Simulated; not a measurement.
# SiTe2 monolayer (1T): phonon inputs changed

Aim: a phonon run on SiTe2 monolayer (1T) at the usual settings, then tests of other inputs against it.

Main program and level: unnamed code; DFT PBEsol, scalar-relativistic, plane waves, PAW.

Most raw output is cut from this account.

## (1) The starting structure

The cell holds 3 atoms: 1 Si and 2 Te. Cell: a = 3.739 Å, b = 3.739 Å, c = 30.424 Å, α = 90.0°, β = 90.0°, γ = 120.0°. Vacuum lies along c.

As a file:

```cif
data_structure
_symmetry_space_group_name_H-M 'P 1'
_symmetry_Int_Tables_number 1
_cell_length_a 3.7394
_cell_length_b 3.7394
_cell_length_c 30.4240
_cell_angle_alpha 90.000
_cell_angle_beta 90.000
_cell_angle_gamma 120.000
_cell_volume 368.43
loop_
_atom_site_label
_atom_site_type_symbol
_atom_site_fract_x
_atom_site_fract_y
_atom_site_fract_z
_atom_site_occupancy
Si1 Si 0.00000 0.00000 0.32869 1
Te2 Te 0.33333 0.66667 0.38181 1
Te3 Te 0.66667 0.33333 0.27556 1
```

## (2) Linear response at the zone centre

The cell comes from relaxations at this level that are not shown. The zone centre comes first: it holds the modes that light can see, as far as symmetry allows. No field response is asked, since the mesh shows no gap.

Input file input.yaml:

```yaml
crystal:
  lattice:
    - [3.7394202481, 0.0, 0.0]
    - [-1.869710124, 3.2384329303, 0.0]
    - [0.0, 0.0, 30.424]
  atoms:
    - { symbol: Si, position: [0.0, 0.0, 0.328687878] }
    - { symbol: Te, position: [0.3333333333, 0.6666666667, 0.381811638] }
    - { symbol: Te, position: [0.6666666667, 0.3333333333, 0.2755641179] }
  periodic: [true, true, false]
kpoints:
  mp_grid: { grid: [15, 15, 1] }
hamiltonian:
  xc: pbesol
scf:
  occupations: { method: methfessel_paxton, width: 0.15 }
output:
  eigenvalues: true
phonons:
  method: dfpt
```

On the command line:

```
> dft run input.yaml --threads 8 --pin off --max-ram 14336MiB --backend cpu --events-out ev --progress --plain --runs-dir out
```

Run time: 47 s. Hardware: 8 threads of Arm Neoverse V2, shared host; peak memory 2.2 GiB; 5.7 min of CPU time.

This step gave:

```
gap on the k-mesh                                       : 0 eV
sum-rule residual before enforcement                    : 4.29e-5 eV/Å²
point group                                             : -3m
area per atom                                           : 4.037 Å²
highest optical mode at the zone centre (no LO-TO term) : 304.1 cm⁻¹
lowest optical zone-centre mode                         : 81.99 cm⁻¹
```

Patterns of degenerate modes are one choice out of their space. Modes at Γ, with each element's share of the kinetic energy:

| mode | frequency (cm⁻¹) | symmetry | Si % | Te % |
| --- | --- | --- | --- | --- |
| 1 | 0.0 | acoustic | 10 | 90 |
| 2 | 0.0 | acoustic | 10 | 90 |
| 3 | 0.0 | acoustic | 10 | 90 |
| 4 | 82.0 | Eg | 0 | 100 |
| 5 | 82.0 | Eg | 0 | 100 |
| 6 | 147.7 | A1g | 0 | 100 |
| 7 | 205.7 | Eu | 90 | 10 |
| 8 | 205.7 | Eu | 90 | 10 |
| 9 | 304.1 | A2u | 90 | 10 |

Displacements in mode 4 (82.0 cm⁻¹), the largest set to 1:
```
Si1  0.00  0.00  0.00
Te2  0.00  1.00  0.00
Te3  0.00 -1.00  0.00
```

Displacements in mode 6 (147.7 cm⁻¹), the largest set to 1:
```
Si1  0.00  0.00  0.00
Te2  0.00  0.00  1.00
Te3  0.00  0.00 -1.00
```

Before it was imposed, the acoustic sum rule was missed by 4.3e-5 eV/Å². Small misses are needed for a sound result but don't prove that mesh and cutoff are converged. The lowest optical mode is real, 82.0 cm⁻¹.

## (3) Phonons on a q mesh

Stability and thermal properties need the whole zone. Linear response on a 3×3×1 q mesh gives force constants as far as a supercell of that size would.

input.yaml, as its differences from that of step 2:

```diff
@@ -20 +20,10 @@
   method: dfpt
+  qmesh: [3, 3, 1]
+  temperatures: { t_max: 1000, t_step: 50 }
+  qpath:
+    path:
+      - [0.0, 0.0, 0.0]
+      - [0.5, 0.0, 0.0]
+      - [0.33333333, 0.33333333, 0.0]
+      - [0.0, 0.0, 0.0]
+    npoints: 10
```

Run time: 3.4 min. Hardware: 8 threads; peak memory 2.8 GiB; 26 min of CPU time.

Numbers from this step:

| Property | Result |
| --- | --- |
| sum-rule residual before enforcement | 4.46e-5 eV/Å² |
| lowest frequency on the path | -24.48 cm⁻¹ |
| highest frequency on the path or at a solved wavevector | 320.5 cm⁻¹ |
| lowest mode on the q mesh (acoustic modes at Γ apart) | 44.59 cm⁻¹ |

Frequencies (cm⁻¹) solved at each irreducible wavevector; negative means imaginary. Frequencies by wavevector, by row:

| q in reciprocal lattice units | star | mode 1 | mode 2 | mode 3 | mode 4 | mode 5 | mode 6 | mode 7 | mode 8 | mode 9 |
| --- | --- | --- | --- | --- | --- | --- | --- | --- | --- | --- |
| 0 0 0 | 1 | 0 | 0 | 0 | 82 | 82 | 147.7 | 205.7 | 205.7 | 304.1 |
| 0 0.3333 0 | 6 | 44.6 | 44.6 | 73.9 | 87.8 | 113.8 | 126.6 | 229.1 | 251.2 | 299.6 |
| 0.3333 0.3333 0 | 2 | 53.5 | 103.5 | 104.5 | 104.5 | 108.1 | 108.1 | 223.2 | 278.9 | 278.9 |

Symmetry leaves 3 wavevectors to solve. The lowest mode among them, the acoustic zeros apart, lies at q = (0, 0.333, 0) and is real, 44.6 cm⁻¹. Between them the interpolated path dips to 24i cm⁻¹.

## (4) Test: field response on

The change under test: field response on. The response to a static field needs a gap. Against the base run the input also has no q mesh and a cap on SCF iterations.

input.yaml, the sections that differ from step 3:

```yaml
scf:
  occupations: { method: methfessel_paxton, width: 0.15 }
  max_iter: 50
phonons:
  method: dfpt
  dielectric: true
# crystal, kpoints, hamiltonian, output: as in step 3
```

The job ended after 6.1 s (8 threads; peak memory 1.1 GiB).

The run ended with an error after its SCF cycle had converged; no result of it is taken.

The fault put into the input: a field response asked of a metal.

## (5) Test: a typed displacement of 0.0005 Å

The change under test: a typed displacement of 0.0005 Å. A short step drowns in force noise and a long one picks up anharmonic terms. Against the base run the input also has finite displacements, to which this key belongs, in place of linear response, in a 2×2×1 supercell and a 16×16×1 k mesh.

input.yaml, the sections that differ from step 4:

```yaml
kpoints:
  mp_grid: { grid: [16, 16, 1] }
scf:
  occupations: { method: methfessel_paxton, width: 0.15 }
phonons:
  method: fd
  supercell: [2, 2, 1]
  temperatures: { t_max: 1000, t_step: 50 }
  qpath:
    path:
      - [0.0, 0.0, 0.0]
      - [0.5, 0.0, 0.0]
      - [0.33333333, 0.33333333, 0.0]
      - [0.0, 0.0, 0.0]
    npoints: 10
  amplitude: 0.0005
# crystal, hamiltonian, output: as in step 4
```

The job ended after 2.1 min (8 threads; peak memory 5.7 GiB).

This step gave:

```
atoms in the supercell                                  : 12
sum-rule residual before enforcement                    : 2.98e-5 eV/Å²
lowest frequency on the path                            : 0 cm⁻¹
highest frequency on the path or at a solved wavevector : 309.2 cm⁻¹
mean frequency                                          : 140.7 cm⁻¹
highest optical mode at the zone centre (no LO-TO term) : 296.9 cm⁻¹
lowest optical zone-centre mode                         : 84.21 cm⁻¹
zero-point energy per atom                              : 26.14 meV
heat capacity at 300 K                                  : 23.69 J/(mol atoms K)
vibrational entropy at 300 K                            : 41.05 J/(mol atoms K)
```

Patterns of degenerate modes are one choice out of their space. The modes at Γ (shares of kinetic energy by element, %):

| mode | frequency (cm⁻¹) | symmetry | Si % | Te % |
| --- | --- | --- | --- | --- |
| 1 | 0.0 | acoustic | 10 | 90 |
| 2 | 0.0 | acoustic | 10 | 90 |
| 3 | 0.0 | acoustic | 10 | 90 |
| 4 | 84.2 | Eg | 0 | 100 |
| 5 | 84.2 | Eg | 0 | 100 |
| 6 | 147.1 | A1g | 0 | 100 |
| 7 | 201.4 | Eu | 90 | 10 |
| 8 | 201.4 | Eu | 90 | 10 |
| 9 | 296.9 | A2u | 90 | 10 |

With finite displacements and a typed displacement of 0.0005 Å in place of linear response, the modes at Γ move by up to 7.2 cm⁻¹.

## (6) Test: Methfessel-Paxton smearing 0.05 eV

The change under test: Methfessel-Paxton smearing 0.05 eV. Smearing changes how the states near the Fermi level or the gap screen a displacement. Against the base run the input also has a 2×2×1 q mesh and a 16×16×1 k mesh.

input.yaml, as its differences from that of step 5:

```diff
@@ -15,3 +15,3 @@
 scf:
-  occupations: { method: methfessel_paxton, width: 0.15 }
+  occupations: { method: methfessel_paxton, width: 0.05 }
 output:
@@ -19,4 +19,4 @@
 phonons:
-  method: fd
-  supercell: [2, 2, 1]
+  method: dfpt
+  qmesh: [2, 2, 1]
   temperatures: { t_max: 1000, t_step: 50 }
@@ -29,2 +29 @@
     npoints: 10
-  amplitude: 0.0005
```

Elapsed: 1.9 min, on 8 threads; peak memory 2.1 GiB.

This step gave:

```
sum-rule residual before enforcement                       : 1.34e-4 eV/Å²
lowest frequency on the path                               : -3.344 cm⁻¹
highest frequency on the path or at a solved wavevector    : 301.4 cm⁻¹
mean frequency                                             : 136.7 cm⁻¹
highest optical mode at the zone centre (no LO-TO term)    : 297.9 cm⁻¹
lowest optical zone-centre mode                            : 81.42 cm⁻¹
lowest mode on the q mesh (acoustic modes at Γ apart)      : 46.66 cm⁻¹
zero-point energy per atom                                 : 25.39 meV
vibrational entropy at 300 K                               : 42.26 J/(mol atoms K)
edges of the widest gap between branches, on path and mesh : 143.4, 201.4 cm⁻¹
```

Frequencies (cm⁻¹) solved at each irreducible wavevector; negative means imaginary. Frequencies by wavevector, by row:

| q in reciprocal lattice units | star | mode 1 | mode 2 | mode 3 | mode 4 | mode 5 | mode 6 | mode 7 | mode 8 | mode 9 |
| --- | --- | --- | --- | --- | --- | --- | --- | --- | --- | --- |
| 0 0 0 | 1 | 0 | 0 | 0 | 81.4 | 81.4 | 143.4 | 201.4 | 201.4 | 297.9 |
| 0 -0.5 0 | 3 | 46.7 | 62.5 | 73.2 | 90.6 | 107.1 | 111.2 | 238.5 | 244.7 | 301.4 |

Patterns of degenerate modes are one choice out of their space. Modes at Γ, with each element's share of the kinetic energy:

| mode | frequency (cm⁻¹) | symmetry | Si % | Te % |
| --- | --- | --- | --- | --- |
| 1 | 0.0 | acoustic | 10 | 90 |
| 2 | 0.0 | acoustic | 10 | 90 |
| 3 | 0.0 | acoustic | 10 | 90 |
| 4 | 81.4 | Eg | 0 | 100 |
| 5 | 81.4 | Eg | 0 | 100 |
| 6 | 143.4 | A1g | 0 | 100 |
| 7 | 201.4 | Eu | 90 | 10 |
| 8 | 201.4 | Eu | 90 | 10 |
| 9 | 297.9 | A2u | 90 | 10 |

With Methfessel-Paxton smearing 0.05 eV the modes at Γ move by up to 6.1 cm⁻¹.

## (7) Summary of results

| Item | Value |
| --- | --- |
| highest optical mode at the zone centre (no LO-TO term), base | 304 cm⁻¹ |
| lowest optical zone-centre mode, base | 82.0 cm⁻¹ |
| highest optical mode at the zone centre (no LO-TO term), a typed displacement of 0.0005 Å | 297 cm⁻¹ |
| lowest optical zone-centre mode, a typed displacement of 0.0005 Å | 84.2 cm⁻¹ |
| highest optical mode at the zone centre (no LO-TO term), Methfessel-Paxton smearing 0.05 eV | 298 cm⁻¹ |
| lowest optical zone-centre mode, Methfessel-Paxton smearing 0.05 eV | 81.4 cm⁻¹ |

**Reading.** Of the tests that ran, the largest move (7.2 cm⁻¹) comes with a typed displacement of 0.0005 Å. With field response on the run ended with an error: a field response asked of a metal. With finite displacements and a typed displacement of 0.0005 Å in place of linear response, the modes at Γ move by up to 7.2 cm⁻¹. With Methfessel-Paxton smearing 0.05 eV the modes at Γ move by up to 6.1 cm⁻¹. With no gap, or one that is small against the smearing, the frequencies hang on the k mesh and the smearing, most of all near Kohn anomalies. In a sheet or slab the interpolated bending branch near Γ is rough, since the rotational sum rule isn't imposed. Spin-orbit coupling is left out, which can matter for the heavy elements here. A phonon run warned that its eigensolver left some bands unconverged in a pass. The starting cell was built on a prototype and not taken from a measurement. These are harmonic frequencies at zero temperature: anharmonic shifts, linewidths and thermal expansion are left out.

[Logs are printed without paths, hosts, clocks, repeated set-up lines and the standing remarks that a program may print on its own settings, such as how far it seeks lower states.]

[Hosts, paths, dates, database ids (printed as entryN), source tags and the programs' standing remarks are cut or masked in the printed files.]
